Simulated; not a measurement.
# What YSb (model cell, started as CsCl type) distorts into

Which phase does YSb (model cell, started as CsCl type) fall into along its unstable mode, and how much energy does it gain?

Calculated with an electronic-structure code; DFT PBE, scalar-relativistic, plane waves, PAW.

The structure was built from a prototype and need not be the compound's stable phase.

### Step 1. Starting point

Symmetry: Pm-3m, No. 221, cubic system. Conventional cell: a = 3.802 Å, b = 3.802 Å, c = 3.802 Å, α = 90.00°, β = 90.00°, γ = 90.00°. Y has 8 Sb at 3.29 Å nearest. Nearest to Sb lie 8 Y at 3.29 Å. Farther neighbours are not listed.

### Step 2. Response at finite wavevector

The cell comes from relaxations at this level that are not shown. Stability and thermal properties need the whole zone. Linear response on a 4×4×4 q mesh gives force constants as far as a supercell of that size would.

input.yaml reads:

```yaml
crystal:
  lattice:
    - [3.8018318259, 0.0, 0.0]
    - [0.0, 3.8018318259, 0.0]
    - [0.0, 0.0, 3.8018318259]
  atoms:
    - { symbol: "Y", position: [0.0, 0.0, 0.0] }
    - { symbol: Sb, position: [0.5, 0.5, 0.5] }
kpoints:
  mp_grid: { grid: [12, 12, 12] }
hamiltonian:
  xc: pbe
scf:
  occupations: { method: methfessel_paxton, width: 0.2 }
output:
  eigenvalues: true
phonons:
  method: dfpt
  qmesh: [4, 4, 4]
  temperatures: { t_max: 1000, t_step: 50 }
  qpath:
    path:
      - [[0.0, 0.0, 0.0], [0.0, 0.5, 0.0], [0.5, 0.5, 0.0], [0.0, 0.0, 0.0], [0.5, 0.5, 0.5], [0.0, 0.5, 0.0]]
      - [[0.5, 0.5, 0.5], [0.5, 0.5, 0.0]]
    npoints: 10
```

Launch:

```bash
$ dft run input.yaml --threads 4 --pin off --max-ram 7168MiB --backend cpu --events-out ev --progress --plain --runs-dir out
```

Numbers of over 12 decimals in the logs are rounded to 6 here.

The program printed:

```text
Engine: dft, aarch64-unknown-linux-gnu
Pseudopotentials: kind: paw
Pseudopotential: Y, paw, valence charge 11, recommended cutoff 420 eV (normal), Y.paw
Pseudopotential: Sb, paw, valence charge 15, recommended cutoff 420 eV (normal), Sb.paw
Functional definition: PBE
  parameter kappa = 0.804
  parameter beta = 0.066725
  exchange = pbe_x(kappa = kappa, mu = beta*pi^2/3)
  correlation = pbe_c(beta = beta)
Crystal: 2 atoms, lattice volume = 54.951 Å³
Basis set: ecut = 420 eV, 1045 PW (Γ), exchange–correlation on 54×54×54 points (8 copies of the dense FFT grid, shifted against one another)
Bands: 17, of which v1, the nominal top of the filled ones, is band 13 counted from 1 (12 counted from 0)
Symmetry: 48 space group operations
k-points: 84 of 1728
Non-local potential: Y, projectors of the file, l = 0: 3, l = 1: 2, l = 2: 2, l = 3: 1
Non-local potential: Sb, projectors of the file, l = 0: 2, l = 1: 2, l = 2: 2, l = 3: 2
PAW form: soft (Blöchl's): semilocal exchange-correlation on the pseudo side does not see the compensation charge
PAW one-centre angular grid: Y, 590 points (default); XC on 64 Gauss nodes
PAW one-centre angular grid: Sb, 590 points (default); XC on 64 Gauss nodes
Initial density: superposition of atomic densities (neutral atoms: chi_scale 0, normalization atom), corrected by the library's trained network
Initial wavefunctions: pseudopotential atomic-orbital guess
Functional: x = pbe(κ = 0.804, μ = 0.219515), c = pbe(β = 0.066725)
SCF iter   1: F=—  HF=-10334.828415 eV  |F-HF|=—  |Δ(HF+E_count)|=         —  Δρ=5.73e-3  dr2=3.91e-2  ethr=1.77e-3  ⟨swp⟩=5.2  Hψ=6718  notcnv=0
preconditioner: auto → Kerker (q_TF=auto, 2.408 Å⁻¹)  [metal: Δε(μ)=0.016 eV  Ē_g=6.259 eV  σ=0.200 eV  W_gap=0.07  n_scr=18 (ndim 8)  ℏωp=14.2 eV  f_vac=0.000  D(μ)=1.54/eV (n_scr^D=6)]
SCF iter   2: F=—  HF=-10334.821481 eV  |F-HF|=—  |Δ(HF+E_count)|=   6.93e-3  S|Δr|=    0.00e0  Δρ=3.01e-3  dr2=9.62e-3  ethr=1.51e-4  ⟨swp⟩=1.0  Hψ=2103  notcnv=0
SCF iter   3: F=—  HF=-10334.819992 eV  |F-HF|=—  |Δ(HF+E_count)|=   1.49e-3  S|Δr|=    0.00e0  Δρ=6.84e-4  dr2=2.71e-4  ethr=3.70e-5  ⟨swp⟩=2.0  Hψ=1691  notcnv=0
SCF iter   4: F=—  HF=-10334.820002 eV  |F-HF|=—  |Δ(HF+E_count)|=   1.02e-5  S|Δr|=    0.00e0  Δρ=2.50e-4  dr2=2.71e-5  ethr=1.04e-6  ⟨swp⟩=2.9  Hψ=2307  notcnv=0
SCF iter   5: F=—  HF=-10334.820016 eV  |F-HF|=—  |Δ(HF+E_count)|=   1.40e-5  S|Δr|=    0.00e0  Δρ=5.36e-5  dr2=1.53e-6  ethr=1.04e-7  ⟨swp⟩=2.4  Hψ=2219  notcnv=0
SCF iter   6: F=—  HF=-10334.820017 eV  |F-HF|=—  |Δ(HF+E_count)|=   9.42e-7  S|Δr|=    0.00e0  Δρ=8.77e-6  dr2=2.98e-8  ethr=5.90e-9  ⟨swp⟩=2.2  Hψ=1895  notcnv=0
SCF iter   7: F=—  HF=-10334.820017 eV  |F-HF|=—  |Δ(HF+E_count)|=   2.74e-8  S|Δr|=    0.00e0  Δρ=2.09e-6  dr2=1.60e-9  ethr=1.15e-10  ⟨swp⟩=2.4  Hψ=2481  notcnv=0
SCF iter   8: F=—  HF=-10334.820017 eV  |F-HF|=—  |Δ(HF+E_count)|=  3.60e-10  S|Δr|=    0.00e0  Δρ=3.21e-7  dr2=4.09e-11  ethr=6.14e-12  ⟨swp⟩=2.0  Hψ=2446  notcnv=0
SCF iter   9: F=-10334.820017 eV  HF=-10334.820017 eV  |F-HF|=0.00e0  |Δ(HF+E_count)|=  2.00e-11  S|Δr|=    0.00e0  Δρ=3.94e-8  dr2=5.35e-13  ethr=1.00e-12  ⟨swp⟩=5.4  Hψ=5708  notcnv=0
SCF 1 converged in 9 iterations: F = -10334.820017 eV  dr2 = 5.35e-13
  greatest PAW one-centre occupation: 0.995 electrons in one spin orbital (limit 2), on the Sb atom at site 1 (counted from 0), in its partial waves of l = 2
Initial density: read from a saved state, or passed on in memory by an earlier SCF of this step, an earlier step, the calling program or the single point that the run made first
iter 1 solved again at ethr=2.05e-7 eV; its pass at ethr=3.10e-3 eV (dr2=5.33e-5 eV) is discarded
SCF iter   1: F=—  HF=-10334.820016 eV  |F-HF|=—  |Δ(HF+E_count)|=         —  Δρ=1.09e-6  dr2=2.71e-10  ethr=2.05e-7  ⟨swp⟩=3.2  Hψ=10673  notcnv=0
eigensolver tolerance schedule: the retry pair's looser diagonalisation over-reported the residual by 196290.92 of it (diagonalisation noise at an unbounded share of the residual, at the tolerance the schedule requests for it); recorded, not acted on — ethr = c·dr2/N_el stays at c = 1.0e-1
preconditioner: auto → Kerker (q_TF=auto, 2.408 Å⁻¹)  [metal: Δε(μ)=0.009 eV  Ē_g=6.164 eV  σ=0.200 eV  W_gap=0.04  n_scr=18 (ndim 8)  ℏωp=14.2 eV  f_vac=0.000  D(μ)=1.76/eV (n_scr^D=18)]
SCF iter   2: F=—  HF=-10334.820017 eV  |F-HF|=—  |Δ(HF+E_count)|=   9.68e-7  S|Δr|=    0.00e0  Δρ=6.25e-7  dr2=9.79e-11  ethr=1.04e-12  ⟨swp⟩=3.7  Hψ=3809  notcnv=0
SCF iter   3: F=—  HF=-10334.820017 eV  |F-HF|=—  |Δ(HF+E_count)|=  4.37e-11  S|Δr|=    0.00e0  Δρ=3.93e-7  dr2=3.75e-11  ethr=1.00e-12  ⟨swp⟩=1.0  Hψ=1428  notcnv=0
SCF iter   4: F=—  HF=-10334.820017 eV  |F-HF|=—  |Δ(HF+E_count)|=  1.82e-11  S|Δr|=    0.00e0  Δρ=2.11e-7  dr2=1.05e-11  ethr=1.00e-12  ⟨swp⟩=1.0  Hψ=1428  notcnv=0
SCF iter   5: F=-10334.820017 eV  HF=-10334.820017 eV  |F-HF|=5.46e-12  |Δ(HF+E_count)|=  1.82e-12  S|Δr|=    0.00e0  Δρ=1.17e-7  dr2=3.13e-12  ethr=1.00e-12  ⟨swp⟩=2.4  Hψ=3078  notcnv=0
SCF 2 converged in 5 iterations: F = -10334.820017 eV  dr2 = 3.13e-12
phonons: the bands overlap, so this run is a metal and interpolates without the dipole-dipole term. If the crystal is really an insulator or semiconductor, its LO-TO splitting is missing
NSCF: frozen V_eff on 84 k-points
NSCF: frozen V_eff on 196 k-points
DFPT response loops at q = (0, 0, 0) (fractional): preconditioner auto → Kerker (q_TF=auto, 2.408 Å⁻¹) (partly filled bands, converged f_vac=0.000); β = 1.00, the filter's whole step (`scf.mixing.beta` (0.50) is not read by the response loops under this deck's `scf.mixing.preconditioner`; to damp them name `kerker` or `kerker_dos`, under which they read `scf.mixing.beta`, and type it under 1.00, their step now; both keys bind the ground state too); Broyden in place of MSR1
NSCF: frozen V_eff on 1176 k-points
DFPT response loops at q = (0, 0, 0.25) (fractional): mixed as the last ones told, above
NSCF: frozen V_eff on 686 k-points
DFPT response loops at q = (0, 0, -0.5) (fractional): mixed as the last ones told, above
NSCF: frozen V_eff on 2016 k-points
DFPT response loops at q = (0, 0.25, 0.25) (fractional): mixed as the last ones told, above
NSCF: frozen V_eff on 1176 k-points
DFPT response loops at q = (0, 0.25, -0.5) (fractional): mixed as the last ones told, above
NSCF: frozen V_eff on 686 k-points
DFPT response loops at q = (0, -0.5, -0.5) (fractional): mixed as the last ones told, above
NSCF: frozen V_eff on 1872 k-points
DFPT response loops at q = (0.25, 0.25, 0.25) (fractional): mixed as the last ones told, above
NSCF: frozen V_eff on 2016 k-points
DFPT response loops at q = (0.25, 0.25, -0.5) (fractional): mixed as the last ones told, above
NSCF: frozen V_eff on 1176 k-points
DFPT response loops at q = (0.25, -0.5, -0.5) (fractional): mixed as the last ones told, above
NSCF: frozen V_eff on 392 k-points
DFPT response loops at q = (-0.5, -0.5, -0.5) (fractional): mixed as the last ones told, above
SCF converged after 9 iterations
Stability not checked: this state was not tested for a lower state beside it, because cold or Methfessel-Paxton smearing, or corrected tetrahedra, fill the levels in a way that the test cannot read (fill_not_monotonic; see scf.lower_state_search)
Free energy (F): -10334.820017 eV
Harris-Foulkes:  -10334.820017 eV  (|F-HF|=0.00e0)
Internal energy: -10334.821375 eV  (E = F + TS)
E sigma→0 (E₀):  -10334.820357 eV
Entropy (-TS):   0.001358 eV (0.679 meV/atom)
Fermi energy:    11.540290 eV
--- Per-component energies (eV) ---
  E_band       = -240.008474
  E_kinetic    = 513.336474
  E_local      = -2052.490123  (includes V_loc(G=0)·N_el)
  E_nonlocal   = 412.785008
  E_hartree    = 866.521026
  E_xc         = -312.756021
  E_vxc        = -296.750957  (∫ρ·V_xc dr)
  E_paw        = -7401.920171  (= ΣΔE_a)
  E_vpaw       = -549.930912  (= ΣTr[D̂ρ^β])
  E_aug_tail   = 0.000002  (compensation charges beyond the density's cutoff)
  E_ewald      = -2360.297569
  E_smearing   = 0.001358  (= −TS)
  E_closure    = 0.000000  (closes the sum)
  Σ components = -10334.820017   (vs F -10334.820017, Δ=0.00e0)
--- Band table (eV; the first three rows and the last of 84) ---
  k-point 0: bands = [... 9 lower, 0.9718, 10.8849, 10.8849, 11.8850, 11.8850, 11.8850, 14.5900, 14.5900]
  k-point 1: bands = [... 9 lower, 1.0404, 10.4089, 10.9236, 11.7874, 11.7874, 12.0149, 14.6020, 14.7286]
  k-point 2: bands = [... 9 lower, 1.2391, 9.4045, 11.0345, 11.5517, 11.5517, 12.4160, 14.6354, 15.0992]
  k-point 83: bands = [... 9 lower, 4.0945, 7.7583, 7.7583, 7.7583, 14.3159, 14.3159, 14.3159, 16.0506]
--- Phonons (Γ-DFPT): 2 representative perturbations + reference (Σ response iterations 6) ---
  ASR residual: 1.262e-5 → 0.000e0 eV/Å²; symmetrization residual: 2.291e-5 eV/Å²
  ASR residual per site (eV/Å²): 2.25e-6 1.26e-5
  Γ frequencies (cm⁻¹): 0.00 0.00 0.00 96.28 96.28 96.28
--- Phonons (arbitrary-q DFPT): 10 irreducible q on the 4×4×4 mesh ---
  q = [0.0000, 0.0000, 0.0000] (star 1, of the zone-centre solve; hermiticity 2.62e-5, symmetrization 5.22e-12): -0.00 -0.00 0.00 96.28 96.28 96.28
  q = [0.0000, 0.0000, 0.2500] (star 6, 4 solved perturbations in 1848 linear systems a pass and spin channel, the states on 588 of 1728 k-point pairs; hermiticity 2.91e-5, symmetrization 2.15e-12): -50.06 -50.06 79.77 80.21 80.21 113.45
  q = [0.0000, 0.0000, -0.5000] (star 3, 4 solved perturbations in 1078 linear systems a pass and spin channel, the states on 343 of 1728 k-point pairs; hermiticity 6.15e-14, symmetrization 6.49e-13): -72.88 -72.88 59.19 59.19 113.21 120.21
  q = [0.0000, 0.2500, 0.2500] (star 12, 4 solved perturbations in 3108 linear systems a pass and spin channel, the states on 1008 of 1728 k-point pairs; hermiticity 1.03e-5, symmetrization 4.91e-13): -51.04 56.64 76.34 79.07 92.32 127.84
  q = [0.0000, 0.2500, -0.5000] (star 12, 6 solved perturbations on 588 of 1728 k-point pairs; hermiticity 6.19e-6, symmetrization 1.95e-13): -43.92 53.73 69.68 71.07 118.28 135.95
  q = [0.0000, -0.5000, -0.5000] (star 3, 4 solved perturbations in 1078 linear systems a pass and spin channel, the states on 343 of 1728 k-point pairs; hermiticity 1.08e-5, symmetrization 1.68e-13): -80.13 -45.39 59.05 59.05 141.26 141.26
  q = [0.2500, 0.2500, 0.2500] (star 8, 2 solved perturbations on 936 of 1728 k-point pairs; hermiticity 7.78e-6, symmetrization 3.67e-13): 52.97 52.97 76.42 100.42 112.28 112.28
  q = [0.2500, 0.2500, -0.5000] (star 12, 4 solved perturbations in 3108 linear systems a pass and spin channel, the states on 1008 of 1728 k-point pairs; hermiticity 6.02e-6, symmetrization 4.70e-12): 59.85 67.77 73.49 85.01 119.26 135.73
  q = [0.2500, -0.5000, -0.5000] (star 6, 4 solved perturbations in 1848 linear systems a pass and spin channel, the states on 588 of 1728 k-point pairs; hermiticity 9.31e-6, symmetrization 4.59e-13): 73.07 77.65 77.65 85.33 132.66 132.66
  q = [-0.5000, -0.5000, -0.5000] (star 1, 2 solved perturbations on 196 of 1728 k-point pairs; hermiticity 2.12e-13, symmetrization 7.73e-12): 93.51 93.51 93.51 114.40 114.40 114.40
  sum rule: each row above includes the acoustic sum rule's correction from the zone centre's row sums; it moved no ω² by more than (0.17 cm⁻¹)²
  mesh force constants: q→R imaginary residual 3.19e-18; ASR residual 1.262e-5 → 0.000e0 eV/Å²; symmetrization residual 1.332e-15 eV/Å²
  interpolated dispersion: 62 rows × 6 modes
  density of states and harmonic sums: on the 16×16×16 q-mesh, interpolated from the force constants of a 4×4×4 supercell (no non-analytic term)
  largest difference from the sums on the solved wave vectors: F 8.26e-3 eV, S 1.62e-5 and C_V 4.98e-6 eV/K
  zero-point energy: 0.028259 eV/cell   skipped modes (ω ≤ 0): 148, of them read as no rigid motion or as one in doubt: 145 (8.540e-1 modes/cell left out, lowest -80.13 cm⁻¹)   left out of the sums: 1.42e-1 of the cell's modes: C_V's classical limit lies that fraction below 3 k_B per atom; for a crystal, a wire or a layer, F and S can be off by more, and a phonons.interpolated_qmesh denser along its periods is the remedy for the sampling
```

It took 7.2 min on 4 threads of Arm Neoverse V1, shared host; peak memory 2.3 GiB; 28 min of CPU time.

The column dr2 measures how far the density is from self-consistency, as an energy; F and HF (Harris–Foulkes) agree once it is small.

Numbers from this step:

| Property | Result |
| --- | --- |
| volume per atom | 27.48 Å³ |
| gap on the k-mesh | 0 eV |
| sum-rule residual before enforcement | 1.26e-5 eV/Å² |
| lowest frequency on the path | -80.13 cm⁻¹ |
| point group | m-3m |
| highest frequency on the path or at a solved wavevector | 141.7 cm⁻¹ |
| highest optical mode at the zone centre (no LO-TO term) | 96.28 cm⁻¹ |
| lowest optical zone-centre mode | 96.28 cm⁻¹ |
| lowest mode on the q mesh (acoustic modes at Γ apart) | -80.13 cm⁻¹ |

Frequencies (cm⁻¹) solved at each irreducible wavevector; negative means imaginary. Frequencies by wavevector, by row:

```tsv
q in reciprocal lattice units	star	mode 1	mode 2	mode 3	mode 4	mode 5	mode 6
0 0 0	1	0	0	0	96.3	96.3	96.3
0 0 0.25	6	-50.1	-50.1	79.8	80.2	80.2	113.5
0 0 -0.5	3	-72.9	-72.9	59.2	59.2	113.2	120.2
0 0.25 0.25	12	-51	56.6	76.3	79.1	92.3	127.8
0 0.25 -0.5	12	-43.9	53.7	69.7	71.1	118.3	135.9
0 -0.5 -0.5	3	-80.1	-45.4	59	59	141.3	141.3
0.25 0.25 0.25	8	53	53	76.4	100.4	112.3	112.3
0.25 0.25 -0.5	12	59.9	67.8	73.5	85	119.3	135.7
0.25 -0.5 -0.5	6	73.1	77.7	77.7	85.3	132.7	132.7
-0.5 -0.5 -0.5	1	93.5	93.5	93.5	114.4	114.4	114.4
```

Interpolated from a 4×4×4 q mesh. The phonon branches at the labelled points (cm⁻¹):

```tsv
point	branch 1	branch 2	branch 3	branch 4	branch 5	branch 6
Γ	0	0	0	96	96	96
halfway	-50	-50	80	80	80	114
X	-73	-73	59	59	113	120
halfway	-44	54	70	71	118	136
M	-80	-45	59	59	141	141
halfway	-51	57	76	79	92	128
Γ	0	0	0	96	96	96
halfway	53	53	76	100	112	112
R	94	94	94	114	114	114
halfway	60	68	74	85	119	136
X	-73	-73	59	59	113	120
jump to R	94	94	94	114	114	114
halfway	73	78	78	85	133	133
M	-80	-45	59	59	141	141
```

The phonon branches as a text plot (rows in cm⁻¹):

```
    137 |           *********                      ***       ****
    128 |         ****   *   *             **     *   **   **
    119 |    *******      *   *          ** ****** **** ***
    109 |   *  ***             *     *******    **     *****
    100 |***  *            **   *****   *         *         *
     91 |*** *             ******* **       ********      **
     82 |   *             *  **      ***   **    ******    ***
     72 |    **    ***   * ***         *****      * *  *     **
     63 |      ***** ******** *                    *******     **
     54 |  *       *      *  *          *
     45 |                     **     **              **       *
     35 | *                    **      *
     26 |           *           *   ***
     17 |*                       * **
      8 |                          *
     -2 |                         *                            *
    -11 |*        *              *
    -20 | *              *                            *       *
    -29 |  *                    *
    -39 |           *** *      *                       *        *
    -48 |   *      *   *  *****
    -57 |    *    *      *                             *       *
    -66 |     *  *    *                                 *
    -75 |      ***     **                                *      *
         Γ      X      M          Γ            R        X|R     M
```

Symmetry leaves 10 wavevectors to solve. The lowest mode among them, the acoustic zeros apart, lies at q = (0, -0.5, -0.5) and is imaginary, 80.1i cm⁻¹, so the energy falls along it.

### Step 3. The mode frozen in, largest atomic shift 0 Å

The mode followed lies at q = (0, -0.5, -0.5) with frequency 80.1i cm⁻¹, the softest among the wavevectors solved. At small amplitude the distorted cell has space group no. 129 by a symmetry search on the positions. The undistorted cell that holds it gives the zero of energy on the same k mesh.

System of this step: YSb (model cell, started as CsCl type). It takes space group Pm-3m (No. 221, cubic). The conventional cell has a = 3.802 Å, b = 3.802 Å, c = 3.802 Å, α = 90.00°, β = 90.00°, γ = 90.00°. Nearest to Y lie 8 Sb at 3.29 Å. Nearest to Sb lie 8 Y at 3.29 Å. Farther neighbours are not listed.

input.yaml reads:

```yaml
crystal:
  lattice:
    - [-3.8018318259, 0.0, 0.0]
    - [0.0, -3.8018318259, -3.8018318259]
    - [0.0, -3.8018318259, 3.8018318259]
  atoms:
    - { symbol: "Y", position: [0.0, 0.5, 0.5] }
    - { symbol: "Y", position: [0.0, 1.0, 0.0] }
    - { symbol: Sb, position: [0.5, 0.0, 0.5] }
    - { symbol: Sb, position: [0.5, 0.5, 0.0] }
kpoints:
  mp_grid: { grid: [12, 8, 8] }
hamiltonian:
  xc: pbe
scf:
  occupations: { method: methfessel_paxton, width: 0.2 }
output:
  forces: true
  stress: true
  eigenvalues: true
```

The program printed:

```text
[...]
Crystal: 4 atoms, lattice volume = 109.903 Å³
Basis set: ecut = 420 eV, 2101 PW (Γ), exchange–correlation on 54×72×72 points (8 copies of the dense FFT grid, shifted against one another)
Bands: 32, of which v1, the nominal top of the filled ones, is band 26 counted from 1 (25 counted from 0)
Symmetry: 32 space group operations
[...]
k-points: 105 of 768
[...]
k-point 0: bands = [... 22 lower, 10.6615, 10.8839, 10.8846, 11.8857, 11.8859, 11.8859, 13.1605, 13.1605, ... 2 higher]
  k-point 1: bands = [... 22 lower, 10.5637, 10.7054, 10.9456, 11.6009, 11.7824, 12.2524, 12.5222, 13.2033, ... 2 higher]
  k-point 2: bands = [... 22 lower, 9.9716, 10.0479, 11.4817, 11.5581, 11.5818, 11.9734, 12.8966, 13.3290, ... 2 higher]
  k-point 104: bands = [... 22 lower, 8.3955, 8.3955, 10.6601, 10.6601, 13.1596, 13.1596, 13.1608, 13.1608, ... 2 higher]
[key lines of the parts left out:]
SCF converged after 6 iterations
Free energy (F): -20669.636927 eV
Fermi energy:    11.541830 eV
P = ⅓ Tr σ = 0.0316 GPa (0.316 kbar)
```

Elapsed: 4.5 s, on 4 threads; peak memory 0.58 GiB; 17 s of CPU time.

This step gave:

- pressure: 0.03158 GPa
- energy from the undistorted cell: 0 meV/atom

The run ends at a pressure of 0.03 GPa.

### Step 4. The mode frozen in, largest atomic shift 0.22 Å

The atoms are moved along the unstable eigenvector, the largest shift by 0.22 Å, with the cell fixed.

input.yaml, the sections that differ from step 3:

```yaml
crystal:
  lattice:
    - [-3.8018318259, 0.0, 0.0]
    - [0.0, -3.8018318259, -3.8018318259]
    - [0.0, -3.8018318259, 3.8018318259]
  atoms:
    - { symbol: "Y", position: [0.0, 0.5, 0.5] }
    - { symbol: "Y", position: [0.0, 1.0, 0.0] }
    - { symbol: Sb, position: [0.4421331584, 0.0, 0.5] }
    - { symbol: Sb, position: [0.5578668416, 0.5, 0.0] }
# kpoints, hamiltonian, scf, output: as in step 3
```

The program printed:

```text
[...]
Crystal: 4 atoms, lattice volume = 109.903 Å³
Basis set: ecut = 420 eV, 2101 PW (Γ), exchange–correlation on 54×72×72 points (8 copies of the dense FFT grid, shifted against one another)
Bands: 32, of which v1, the nominal top of the filled ones, is band 26 counted from 1 (25 counted from 0)
Symmetry: 16 space group operations
[...]
k-points: 105 of 768
[...]
k-point 0: bands = [... 22 lower, 10.6384, 10.6610, 10.8684, 11.6619, 11.6619, 11.9902, 13.3939, 13.3939, ... 2 higher]
  k-point 1: bands = [... 22 lower, 10.4923, 10.5262, 10.9389, 11.4264, 11.8952, 12.0390, 12.7350, 13.4501, ... 2 higher]
  k-point 2: bands = [... 22 lower, 9.8551, 10.0126, 11.3441, 11.4578, 11.7029, 12.2080, 12.6385, 13.6238, ... 2 higher]
  k-point 104: bands = [... 22 lower, 8.4413, 8.4413, 10.4107, 10.4107, 13.1172, 13.1172, 13.1588, 13.1588, ... 2 higher]
[key lines of the parts left out:]
SCF converged after 6 iterations
Free energy (F): -20669.701231 eV
Fermi energy:    11.513586 eV
P = ⅓ Tr σ = 0.9252 GPa (9.252 kbar)
```

Wall time 4.9 s (4 threads); peak memory 0.58 GiB; 19 s of CPU time.

This step gave:

- pressure: 0.9252 GPa
- energy from the undistorted cell: -16.49 meV/atom

The energy, extrapolated to zero smearing, is -16.49 meV/atom against the undistorted cell.

The run ends at a pressure of 0.93 GPa, with forces up to 0.068 eV/Å.

(Part 1 of 2 ends here.)

[Logs are printed without paths, hosts, clocks, repeated set-up lines and the standing remarks that a program may print on its own settings, such as how far it seeks lower states.]

[Hosts, paths, dates, database ids (printed as entryN), source tags and the programs' standing remarks are cut or masked in the printed files.]
